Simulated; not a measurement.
# Simulated STM of Fe(100)-p(2x2)-Pb surface alloy, part 2 of 3

Wanted: filled- and empty-state images of Fe(100)-p(2x2)-Pb surface alloy.

Plane-wave DFT, LDA, built-in PAW (the session's first sound run).

So far, work function, upper face (eV): step 2 (relaxation) 4.32.

## 3. Images and spectra

This step: plane-wave DFT, LDA, built-in PAW; Tersoff-Hamann images.

In the Tersoff-Hamann model the current follows the density of the states between the Fermi level and the bias, at the tip's place. That density is a faint tail, so the mesh is dense, empty bands are added and converged tightly, and narrow windows give the spectrum.

Input file input.yaml:

```yaml
crystal:
  lattice:
    - [5.74, 0.0, 0.0]
    - [0.0, 5.74, 0.0]
    - [0.0, 0.0, 23.264]
  atoms:
    - { symbol: Fe, position: [0.0, 0.0, 0.3653713893], spin: 2.5 }
    - { symbol: Fe, position: [0.0, 0.5, 0.3653713893], spin: 2.5 }
    - { symbol: Fe, position: [0.5, 0.0, 0.3653713893], spin: 2.5 }
    - { symbol: Fe, position: [0.5, 0.5, 0.3653713893], spin: 2.5 }
    - { symbol: Fe, position: [0.25, 0.25, 0.4270546768], spin: 2.5 }
    - { symbol: Fe, position: [0.25, 0.75, 0.4270546768], spin: 2.5 }
    - { symbol: Fe, position: [0.75, 0.25, 0.4270546768], spin: 2.5 }
    - { symbol: Fe, position: [0.75, 0.75, 0.4270546768], spin: 2.5 }
    - { symbol: Fe, position: [0.0, 0.0, 0.4817978887], spin: 2.5 }
    - { symbol: Fe, position: [0.0, 0.5, 0.4825530886], spin: 2.5 }
    - { symbol: Fe, position: [0.5, 0.0, 0.4825530886], spin: 2.5 }
    - { symbol: Fe, position: [0.5, 0.5, 0.4839842568], spin: 2.5 }
    - { symbol: Fe, position: [0.2491370642, 0.2491370642, 0.5408728604], spin: 2.5 }
    - { symbol: Fe, position: [0.2491370642, 0.7508629358, 0.5408728604], spin: 2.5 }
    - { symbol: Fe, position: [0.7508629358, 0.2491370642, 0.5408728604], spin: 2.5 }
    - { symbol: Fe, position: [0.7508629358, 0.7508629358, 0.5408728604], spin: 2.5 }
    - { symbol: Fe, position: [0.0, 0.0, 0.5917370224], spin: 2.5 }
    - { symbol: Fe, position: [0.0, 0.5, 0.5934296331], spin: 2.5 }
    - { symbol: Fe, position: [0.5, 0.0, 0.5934296331], spin: 2.5 }
    - { symbol: Pb, position: [0.5, 0.5, 0.6219308281] }
magnetization:
  spin_polarized: true
kpoints:
  mp_grid: { grid: [10, 10, 1] }
hamiltonian:
  xc: lda
scf:
  occupations: { method: fermi_dirac, width: 0.05 }
  convergence: { dr2_threshold: 1.0e-09 }
  n_extra_bands: 38
efield:
  axis: 3
  dipole_correction: true
  ramp_position: 0.97
  ramp_width: 0.06
output:
  band_densities:
    - { e_range: [-0.3, 0] }
    - { e_range: [-1.0, 0] }
    - { e_range: [-2.0, 0] }
    - { e_range: [0, 0.3] }
    - { e_range: [0, 1.0] }
    - { e_range: [0, 2.0] }
    - { e_range: [-2.0, -1.8] }
    - { e_range: [-1.8, -1.6] }
    - { e_range: [-1.6, -1.4] }
    - { e_range: [-1.4, -1.2] }
    - { e_range: [-1.2, -1.0] }
    - { e_range: [-1.0, -0.8] }
    - { e_range: [-0.8, -0.6] }
    - { e_range: [-0.6, -0.4] }
    - { e_range: [-0.4, -0.2] }
    - { e_range: [-0.2, 0.0] }
    - { e_range: [0.0, 0.2] }
    - { e_range: [0.2, 0.4] }
    - { e_range: [0.4, 0.6] }
    - { e_range: [0.6, 0.8] }
    - { e_range: [0.8, 1.0] }
    - { e_range: [1.0, 1.2] }
    - { e_range: [1.2, 1.4] }
    - { e_range: [1.4, 1.6] }
    - { e_range: [1.6, 1.8] }
    - { e_range: [1.8, 2.0] }
  band_residual_tolerance: 0.0001
  dos: { projected: true, e_range: [-5, 4] }
  write_potential: true
  write_density: true
  volumetric_format: npy
```

Run with:

```
$ dft run input.yaml --threads 4 --pin off --max-ram 12288MiB --backend cpu --events-out ev --progress --plain --runs-dir out
```

Numbers of over 12 decimals in the logs are rounded to 6 here.

What it wrote:

```text
Warning: the band count 197 (scf.n_extra_bands) hosts the net moment |M| = 47.5000 μB (N_el = 318) but caps the reachable moment at 2·n_bands − N_el = 76.0000 μB, below the 220 bands that the automatic rule leaves for it — a moment growing past the seed, or the majority channel's smearing tail, pins there with fewer empty majority states than that count leaves; raise or omit scf.n_extra_bands unless the cap is intended
[...]
Crystal: 20 atoms, lattice volume = 766.493 Å³
Basis set: ecut = 420 eV, 15089 PW (Γ)
Bands: 197, of which v1, the nominal top of the filled ones, is band 159 counted from 1 (158 counted from 0)
Symmetry: 8 space group operations
k-points: 21 of 100
[...]
Starting moments: Σ|m| = 47.5 μB on 19 of 20 sites
[...]
SCF iter   1: F=—  HF=-95565.500208 eV  |F-HF|=—  |Δ(HF+E_count)|=         —  Δρ=4.78e-2 (↑3.54e-2 ↓4.78e-2)  dr2=6.14e1  dr2_m=8.49e0  M=44.977 μB ∫|m|=45.399 μB  β_m=1.00  ethr=3.10e-3  p=-0.000 e·Å  D=-5.67e-6 V/Å  ΔV_dip=0.00 eV  dr2_dipole=3.89e-2  V_vac-E_F(+/−)=7.47/7.47 eV  ⟨swp⟩=8.3  Hψ=43498  notcnv=0  defer=13
[...]
SCF iter  18: F=-95568.319712 eV  HF=-95568.319712 eV  |F-HF|=5.53e-10  |Δ(HF+E_count)|=   4.00e-8  Δρ=3.82e-8 (↑2.89e-8 ↓3.82e-8)  dr2=5.19e-11  dr2_m=2.12e-12  M=46.405 μB ∫|m|=47.497 μB  ethr=1.00e-12  p=-0.018 e·Å  D=-4.20e-3 V/Å  ΔV_dip=0.10 eV  dr2_dipole=4.42e-12  V_vac-E_F(+/−)=4.31/4.21 eV  ⟨swp⟩=4.5  Hψ=24705  notcnv=0
SCF 1 converged in 18 iterations: F = -95568.319712 eV  dr2 = 5.19e-11
[...]
NSCF: frozen V_eff on 21 k-points
efield: sawtooth ramp at fractional position 0.9700 (kept from the solve that this one continues, or follows in the run), width 0.0600; the density the first Hamiltonian is built on has a dipole p = -0.018 e·Å; the dipole correction subtracts the counter field D = -4.20e-3 V/Å, which shifts the + side's vacuum level by +0.10 eV against the − side's; the planar-averaged density in the ramp window peaks in size at 1.8e-5 e/Å³
SCF converged after 18 iterations
Magnetization: 46.4050 μB (182.2025 up, 135.7975 down)
Absolute magnetization: 47.5015 μB (∫|ρ↑−ρ↓|, with the PAW one-centre terms)
[...]
Per-site moments (μB) at R_I (Å): [(2.880681, 1.025266), (2.929137, 1.025266), (2.929137, 1.025266), (2.892857, 1.025266), (2.199653, 0.988312), (2.199653, 0.988312), (2.199653, 0.988312), (2.199653, 0.988312), (2.317782, 0.988312), (2.211213, 0.992183), (2.211213, 0.992183), (2.061792, 0.999622), (2.026341, 0.966543), (2.026341, 0.966543), (2.026341, 0.966543), (2.026341, 0.966543), (2.695673, 0.966543), (2.578744, 0.977324), (2.578744, 0.977324), (-0.039003, 1.144858)]
Free energy (F): -95568.319712 eV
[...]
Internal energy: -95568.115618 eV  (E = F + TS)
E sigma→0 (E₀):  -95568.217665 eV
Entropy (-TS):   -0.204094 eV (-10.205 meV/atom)
Fermi energy:    2.762832 eV
Dipole field:    D = -0.004200 V/Å  (p = -0.017791 e·Å, saw-weighted, corrected)
Work function:   Φ+ = 4.3124 eV   Φ− = 4.2147 eV
[...]
--- Band table (eV; the first three rows and the last of 42) ---
  k-point 0 ↑: bands = [... 155 lower, 1.6742, 1.6742, 1.7091, 1.7173, 1.7493, 1.7493, 1.8083, 1.8294, ... 34 higher]
  k-point 1 ↑: bands = [... 155 lower, 1.6464, 1.6563, 1.7046, 1.7127, 1.7361, 1.7824, 1.8073, 1.8245, ... 34 higher]
  k-point 2 ↑: bands = [... 155 lower, 1.6193, 1.6377, 1.6902, 1.7055, 1.7104, 1.7427, 1.7846, 1.8038, ... 34 higher]
  k-point 20 ↓: bands = [... 155 lower, 3.7614, 3.9333, 3.9923, 3.9923, 4.0036, 4.0047, 4.0075, 4.0075, ... 34 higher]
--- Band densities, each state counted as filled ---
  window                                       electrons  max residual (eV)  cut levels
  e_range: [-0.3, 0]                 3.350000 + 3.570000             6.3e-6           0
  e_range: [-1, 0]                 20.060000 + 12.370000             7.3e-6           0
  e_range: [-2, 0]                 42.430000 + 31.500000             7.3e-6           0
  e_range: [0, 0.3]                  2.270000 + 5.760000             6.8e-6           0
  e_range: [0, 1]                   4.800000 + 19.160000             6.8e-6           0
  e_range: [0, 2]                   8.200000 + 45.850000             8.3e-6           0
  e_range: [-2, -1.8]                2.320000 + 4.050000             1.9e-6           0
  e_range: [-1.8, -1.6]              4.480000 + 2.920000             2.0e-6           0
  e_range: [-1.6, -1.4]              3.660000 + 3.290000             2.1e-6           0
  e_range: [-1.4, -1.2]              5.280000 + 4.800000             1.8e-6           0
  e_range: [-1.2, -1]                6.630000 + 4.070000             2.0e-6           0
  e_range: [-1, -0.8]                7.660000 + 3.280000             2.0e-6           0
  e_range: [-0.8, -0.6]              4.490000 + 3.050000             2.1e-6           0
  e_range: [-0.6, -0.4]              3.150000 + 1.840000             4.3e-6           0
  e_range: [-0.4, -0.2]              2.360000 + 1.850000             5.6e-6           0
  e_range: [-0.2, 0]                 2.400000 + 2.350000             6.3e-6           0
  e_range: [0, 0.2]                  1.560000 + 4.020000             6.8e-6           0
  e_range: [0.2, 0.4]                1.110000 + 3.240000             6.1e-6           0
  e_range: [0.4, 0.6]                0.580000 + 2.850000             6.2e-6           0
  e_range: [0.6, 0.8]                0.800000 + 3.810000             6.0e-6           0
  e_range: [0.8, 1]                  0.750000 + 5.240000             6.5e-6           0
  e_range: [1, 1.2]                  0.630000 + 4.700000             8.3e-6           0
  e_range: [1.2, 1.4]                0.800000 + 5.880000             7.5e-6           0
  e_range: [1.4, 1.6]                0.870000 + 7.050000             7.7e-6           0
  e_range: [1.6, 1.8]                0.740000 + 5.550000             6.8e-6           0
  e_range: [1.8, 2]                  0.360000 + 3.510000             7.0e-6           0
```

The job ended after 9.4 min (4 threads of Intel Xeon Platinum 8375C at 2.90GHz (Ice Lake), shared host; peak memory 7.3 GiB; 35 min of CPU time).

Reading the cycles: dr2 is the Hartree energy of the density residual (eV), the measure of convergence; HF is the Harris–Foulkes estimate of the energy, which meets the free energy F at convergence.

This step gave:

```
energy at zero smearing        : -95568.2177 eV
total moment                   : 46.40 μB
work function, upper face      : 4.312 eV
work function, lower face      : 4.215 eV
dipole along the normal        : -0.01779 e·Å
decay constant at -0.3 V       : 1.164 Å⁻¹
decay constant at -1 V         : 1.196 Å⁻¹
decay constant at -2 V         : 1.235 Å⁻¹
decay constant at +0.3 V       : 1.128 Å⁻¹
decay constant at +1 V         : 1.073 Å⁻¹
decay constant at +2 V         : 1.027 Å⁻¹
step between the vacuum levels : 0.09770 eV
```

Tip height over the top atom over a1 and a2. Constant current at the density 2.199e-04 e/Å^3, sample bias +0.3 V, tip polarisation 0.4 along the up spin.

Ten even steps from '_' (1.78 Å) to '@' (3.08 Å):
```
________....::::::::::::::::::....______
________....::::----------::::....______
______....::::--==========--::::....____
........::::--==++++++++++==--::::......
......::::==++++****##****++++==::::....
..::::::--++**####%%%%%%####**++--::::::
::::::--==++####%%%%%%%%%%####++==--::::
::::--==++**##%%@@@@@@@@@@%%##**++==--::
::::--==++**%%%%@@@@@@@@@@%%%%**++==--::
::::--==++##%%%%@@@@@@@@@@%%%%##++==--::
::::--==++**%%%%@@@@@@@@@@%%%%**++==--::
::::--==++**##%%@@@@@@@@@@%%##**++==--::
::::::--==++####%%%%%%%%%%####++==--::::
..::::::--++**####%%%%%%####**++--::::::
......::::==++++****##****++++==::::....
........::::--==++++++++++==--::::......
______....::::--==========--::::....____
________....::::----------::::....______
________....::::::::::::::::::....______
________......::::::::::::::......______
```
Columns: a1 from 0 to 0.95; rows upwards: a2 from 0 to 0.95.

Tip height over the top atom over a1 and a2. Constant current at the density 8.013e-04 e/Å^3, sample bias +1 V, tip polarisation 0.4 along the up spin.

Ten even steps from '0' (2.20 Å) to '9' (2.96 Å):
```
00000001112111000000
00000001122211000000
00000012233322100000
00000123344433210000
00001234555554321000
00012345677765432100
11123456788876543211
11123567899987653211
11234578999998754321
12234578999998754322
11234578999998754321
11123567899987653211
11123456788876543211
00012345677765432100
00001234555554321000
00000123344433210000
00000012233322100000
00000001122211000000
00000001112111000000
00000001111111000000
```
Columns: a1 from 0 to 0.95; rows upwards: a2 from 0 to 0.95.

Tip height over the top atom over a1 and a2. Constant current at the density 9.077e-05 e/Å^3, sample bias +2 V.

Values in Å, 12 rows by 16 columns, each cell a mean:
```
3.88 3.88 3.88 3.89 3.90 3.92 3.95 3.96 3.97 3.96 3.94 3.92 3.90 3.88 3.88 3.88
3.88 3.88 3.89 3.90 3.92 3.95 3.98 3.99 4.00 3.99 3.97 3.94 3.91 3.90 3.89 3.88
3.89 3.90 3.90 3.92 3.96 4.00 4.03 4.05 4.06 4.05 4.02 3.99 3.95 3.92 3.90 3.89
3.92 3.92 3.94 3.97 4.02 4.06 4.11 4.13 4.14 4.13 4.10 4.06 4.00 3.96 3.94 3.92
3.94 3.95 3.97 4.01 4.06 4.12 4.16 4.19 4.20 4.19 4.15 4.11 4.05 4.00 3.97 3.95
3.96 3.97 3.99 4.03 4.09 4.14 4.19 4.22 4.23 4.22 4.18 4.13 4.07 4.02 3.98 3.96
3.95 3.96 3.98 4.02 4.08 4.13 4.18 4.21 4.22 4.20 4.17 4.12 4.06 4.01 3.98 3.96
3.93 3.93 3.95 3.98 4.04 4.09 4.13 4.16 4.17 4.15 4.12 4.08 4.02 3.98 3.95 3.93
3.90 3.91 3.92 3.94 3.98 4.03 4.06 4.09 4.10 4.09 4.06 4.02 3.97 3.94 3.92 3.91
3.88 3.88 3.89 3.90 3.93 3.96 3.99 4.01 4.02 4.01 3.99 3.96 3.92 3.90 3.89 3.88
3.88 3.88 3.88 3.89 3.91 3.93 3.95 3.97 3.98 3.97 3.95 3.93 3.90 3.89 3.88 3.88
3.88 3.88 3.88 3.88 3.90 3.92 3.94 3.95 3.96 3.95 3.94 3.92 3.89 3.88 3.88 3.88
```
Columns: a1 from 0 to 0.95; rows upwards: a2 from 0 to 0.95.

Tip height over the top atom over a1 and a2. Constant current at the density 5.191e-06 e/Å^3, sample bias -0.3 V.

Ten even steps from '0' (3.65 Å) to '9' (4.40 Å):
```
00000011111111100000
00000112222222110000
00001223334333221000
00012234555554322100
00122345666665432210
01123456777776543211
11234567888887654321
11235678899988765321
11235678999998765321
11245678999998765421
11235678999998765321
11235678899988765321
11234567888887654321
01123456777776543211
00122345666665432210
00012234555554322100
00001223334333221000
00000112222222110000
00000011111111100000
00000001111111000000
```
Columns: a1 from 0 to 0.95; rows upwards: a2 from 0 to 0.95.

Density over a1 and a2. Constant height 4 Å over the top atom, sample bias -0.3 V.

Values in units of 1e-5 e/Å³, 12 rows by 16 columns, each cell a mean:
```
0.2 0.2 0.3 0.3 0.3 0.3 0.3 0.3 0.3 0.3 0.3 0.3 0.3 0.3 0.3 0.2
0.3 0.3 0.3 0.3 0.3 0.4 0.4 0.5 0.5 0.5 0.4 0.4 0.3 0.3 0.3 0.3
0.3 0.3 0.3 0.4 0.4 0.5 0.6 0.7 0.7 0.7 0.6 0.5 0.4 0.4 0.3 0.3
0.3 0.3 0.4 0.5 0.6 0.7 0.9 1.0 1.0 1.0 0.9 0.7 0.6 0.4 0.4 0.3
0.3 0.3 0.4 0.5 0.7 0.9 1.1 1.3 1.3 1.2 1.1 0.9 0.7 0.5 0.4 0.3
0.3 0.3 0.4 0.6 0.8 1.0 1.2 1.4 1.5 1.4 1.2 1.0 0.7 0.5 0.4 0.3
0.3 0.3 0.4 0.5 0.8 1.0 1.2 1.3 1.4 1.3 1.1 0.9 0.7 0.5 0.4 0.3
0.3 0.3 0.4 0.5 0.6 0.8 1.0 1.1 1.1 1.1 1.0 0.8 0.6 0.5 0.4 0.3
0.3 0.3 0.3 0.4 0.5 0.6 0.7 0.8 0.8 0.8 0.7 0.6 0.5 0.4 0.3 0.3
0.3 0.3 0.3 0.3 0.4 0.4 0.5 0.5 0.5 0.5 0.5 0.4 0.4 0.3 0.3 0.3
0.2 0.2 0.3 0.3 0.3 0.3 0.4 0.4 0.4 0.4 0.4 0.3 0.3 0.3 0.3 0.2
0.2 0.2 0.2 0.3 0.3 0.3 0.3 0.3 0.3 0.3 0.3 0.3 0.3 0.3 0.2 0.2
```
Columns: a1 from 0 to 0.95; rows upwards: a2 from 0 to 0.95.

Table of local density of states 4 A over the top atom by energy, zero at the Fermi level; values in e/(Å³ eV):

```csv
energy (eV),mean over the cell,over Pb (atom 20),over Fe (atom 17)
-1.90,4.4e-6,1.2e-5,1.3e-6
-1.70,4.6e-6,1.0e-5,2.5e-6
-1.50,6.7e-6,1.6e-5,2.6e-6
-1.30,1.8e-5,4.4e-5,8.5e-6
-1.10,1.2e-5,3.0e-5,5.6e-6
-0.90,6.1e-6,1.1e-5,3.3e-6
-0.70,1.3e-5,1.8e-5,1.3e-5
-0.50,7.1e-6,1.6e-5,5.0e-6
-0.30,1.3e-5,3.7e-5,6.5e-6
-0.10,1.6e-5,4.7e-5,6.7e-6
0.10,1.7e-5,3.7e-5,7.4e-6
0.30,3.3e-5,7.8e-5,1.2e-5
0.50,3.5e-5,3.5e-5,3.1e-5
0.70,4.4e-5,7.8e-5,3.4e-5
0.90,5.1e-5,9.3e-5,4.4e-5
1.10,4.6e-5,4.5e-5,4.5e-5
1.30,6.0e-5,7.6e-5,5.7e-5
1.50,6.3e-5,7.8e-5,5.4e-5
1.70,6.1e-5,1.2e-4,5.0e-5
1.90,4.4e-5,1.3e-4,1.7e-5
```

Spin polarisation of the vacuum states at 4 A against energy, zero at the Fermi level:

```csv
energy (eV),mean over the cell,over Pb (atom 20),over Fe (atom 17)
-1.90,-0.00487,-0.305,0.711
-1.70,-0.0691,-0.718,0.791
-1.50,-0.105,-0.429,0.459
-1.30,-0.526,-0.751,0.178
-1.10,0.203,0.248,0.234
-0.90,0.158,0.124,-0.0483
-0.70,0.0709,-0.213,0.257
-0.50,-0.173,-0.553,0.422
-0.30,-0.418,-0.279,-0.824
-0.10,0.160,0.497,-0.459
0.10,0.166,0.458,0.00268
0.30,0.138,0.444,-0.430
0.50,-0.349,0.127,-0.506
0.70,-0.168,-0.203,-0.431
0.90,-0.142,0.0981,-0.665
1.10,0.00855,-0.399,0.139
1.30,-0.0337,0.193,0.137
1.50,0.00664,0.169,-0.00748
1.70,0.167,0.239,-0.360
1.90,-0.336,-0.527,0.417
```

States from 0 to 1 eV. Planar mean of the window's density against height over the top atom:

```csv
height over the top atom (Å),planar mean of the window's density (e/Å³)
1.50,0.00564
1.75,0.00363
2.00,0.00228
2.25,0.00140
2.50,8.5e-4
2.75,5.1e-4
3.00,3.0e-4
3.25,1.8e-4
3.50,1.1e-4
3.75,6.2e-5
4.00,3.6e-5
4.25,2.1e-5
4.50,1.2e-5
4.75,7.1e-6
5.00,4.2e-6
5.25,2.4e-6
5.50,1.4e-6
5.75,8.2e-7
6.00,4.8e-7
6.25,2.8e-7
6.50,1.6e-7
6.75,9.5e-8
7.00,5.5e-8
```

Projected DOS per atom over height of the atomic layer and energy from the Fermi level. Layers: Fe4 Fe4 Fe4 Fe4 Fe3 Pb from below.

Values in states/eV, 22 rows by 6 columns, each cell a mean:
```
0.28 0.46 0.41 0.46 0.36 0.77
0.43 0.89 0.74 0.74 0.52 0.54
0.99 1.52 0.97 1.14 1.14 0.54
1.26 1.82 2.22 1.80 1.65 0.60
1.89 1.50 1.37 1.56 1.40 0.48
1.59 1.05 1.03 1.16 1.60 0.69
1.49 0.52 0.75 0.62 1.27 0.62
2.17 0.84 1.05 0.90 1.45 0.51
1.03 1.22 1.06 1.05 1.07 0.47
1.18 1.97 1.58 1.98 1.46 0.50
1.75 3.23 3.51 3.31 2.56 0.61
2.31 2.71 1.59 2.50 2.18 0.87
2.10 1.74 1.62 1.47 1.63 0.51
1.80 1.03 1.46 1.27 2.22 0.97
2.65 1.34 1.20 1.22 1.61 0.67
2.40 1.36 1.51 1.56 2.13 0.82
1.61 1.17 1.58 1.48 1.72 0.54
1.46 1.54 1.60 1.40 1.42 0.53
0.93 1.16 0.98 1.16 1.04 0.46
1.03 1.01 1.00 0.85 0.84 0.41
0.39 0.70 1.06 0.79 0.58 0.28
0.26 0.57 0.70 0.56 0.33 0.24
```
Columns: height of the atomic layer (Å) from 8.5 to 14.5 (not evenly spaced); rows upwards: energy from the Fermi level (eV) from -4.97 to 2.66.

Site moment by atom:

```csv
atom,site moment (μB)
Fe1,2.88
Fe2,2.93
Fe3,2.93
Fe4,2.89
Fe5,2.20
Fe6,2.20
Fe7,2.20
Fe8,2.20
Fe9,2.32
Fe10,2.21
Fe11,2.21
Fe12,2.06
Fe13,2.03
Fe14,2.03
Fe15,2.03
Fe16,2.03
Fe17,2.70
Fe18,2.58
Fe19,2.58
Pb20,-0.04
```

Spin density in the ca plane at fractional y = 0.500, with atoms of Fe and Pb within 0.2 Å of it.

Values in e/Å³, 8 rows by 16 columns, each cell a mean:
```
0.0 0.1 1.5 0.2 0.2 1.2 0.0 1.0 0.6 0.0 0.0 0.0 0.0 0.0 0.0 0.0
0.0 0.0 0.0 0.0 0.0 0.0 0.0 0.0 0.0 0.0 0.0 0.0 0.0 0.0 0.0 0.0
0.0 0.0 0.1 0.0 0.0 0.1 0.0 0.0 0.0 0.0 0.0 0.0 0.0 0.0 0.0 0.0
0.0 0.1 2.6 0.3 0.3 1.9 0.1 0.0 0.0 0.0 0.0 0.0 0.0 0.0 0.0 0.0
0.0 0.1 1.6 0.2 0.2 1.2 0.0 0.0 0.0 0.0 0.0 0.0 0.0 0.0 0.0 0.0
0.0 0.0 0.0 0.0 0.0 0.0 0.0 0.0 0.0 0.0 0.0 0.0 0.0 0.0 0.0 0.0
0.0 0.0 0.1 0.0 0.0 0.1 0.0 0.1 0.1 0.0 0.0 0.0 0.0 0.0 0.0 0.0
0.0 0.1 2.6 0.3 0.4 2.0 0.1 1.8 1.0 0.0 0.0 0.0 0.0 0.0 0.0 0.0
```
Columns run along c (16.0 Å, from fractional 0.26 to 0.95 of the cell), rows up along a (5.7 Å). Atoms in or near the plane, at fractional coordinates: Fe at (0.37, 0.00), Fe at (0.37, 0.50), Fe at (0.48, 0.00), Fe at (0.48, 0.50), Fe at (0.59, 0.00), Pb at (0.62, 0.50).

Band density in the ca plane at fractional y = 0.500, with atoms of Fe and Pb within 0.2 Å of it.

Ten steps, logarithmic in the rise over the least value, from '0' (0.00 Å⁻³) to '9' (0.55 Å⁻³), each cell a mean:
```
00012588631126874113687420000000000000000000
00012355421013432001343210000000000000000000
00011222210001111001121110000000000000000000
00011221110001111000111111000000000000000000
00011222210011111111110111110000000000000000
00012355421113442111100112210000000000000000
00012589631136884211001112221000000000000000
00012599731137985211001122221000000000000000
00012477521125763111101112211000000000000000
00012333311012222111100122210000000000000000
00011222110001111101111111100000000000000000
00011222110001111001111110000000000000000000
00012233310012221001222110000000000000000000
00012467521125653112565310000000000000000000
00012589731137984113798521000000000000000000
```
Columns run along c (16.0 Å, from fractional 0.26 to 0.95 of the cell), rows up along a (5.7 Å). Atoms in or near the plane, at fractional coordinates: Fe at (0.37, 0.00), Fe at (0.37, 0.50), Fe at (0.48, 0.00), Fe at (0.48, 0.50), Fe at (0.59, 0.00), Pb at (0.62, 0.50).

(Part 2 of 3 ends here.)

[Logs are printed without paths, hosts, clocks, repeated set-up lines and the standing remarks that a program may print on its own settings, such as how far it seeks lower states.]

[Hosts, paths, dates, database ids (printed as entryN), source tags and the programs' standing remarks are cut or masked in the printed files.]
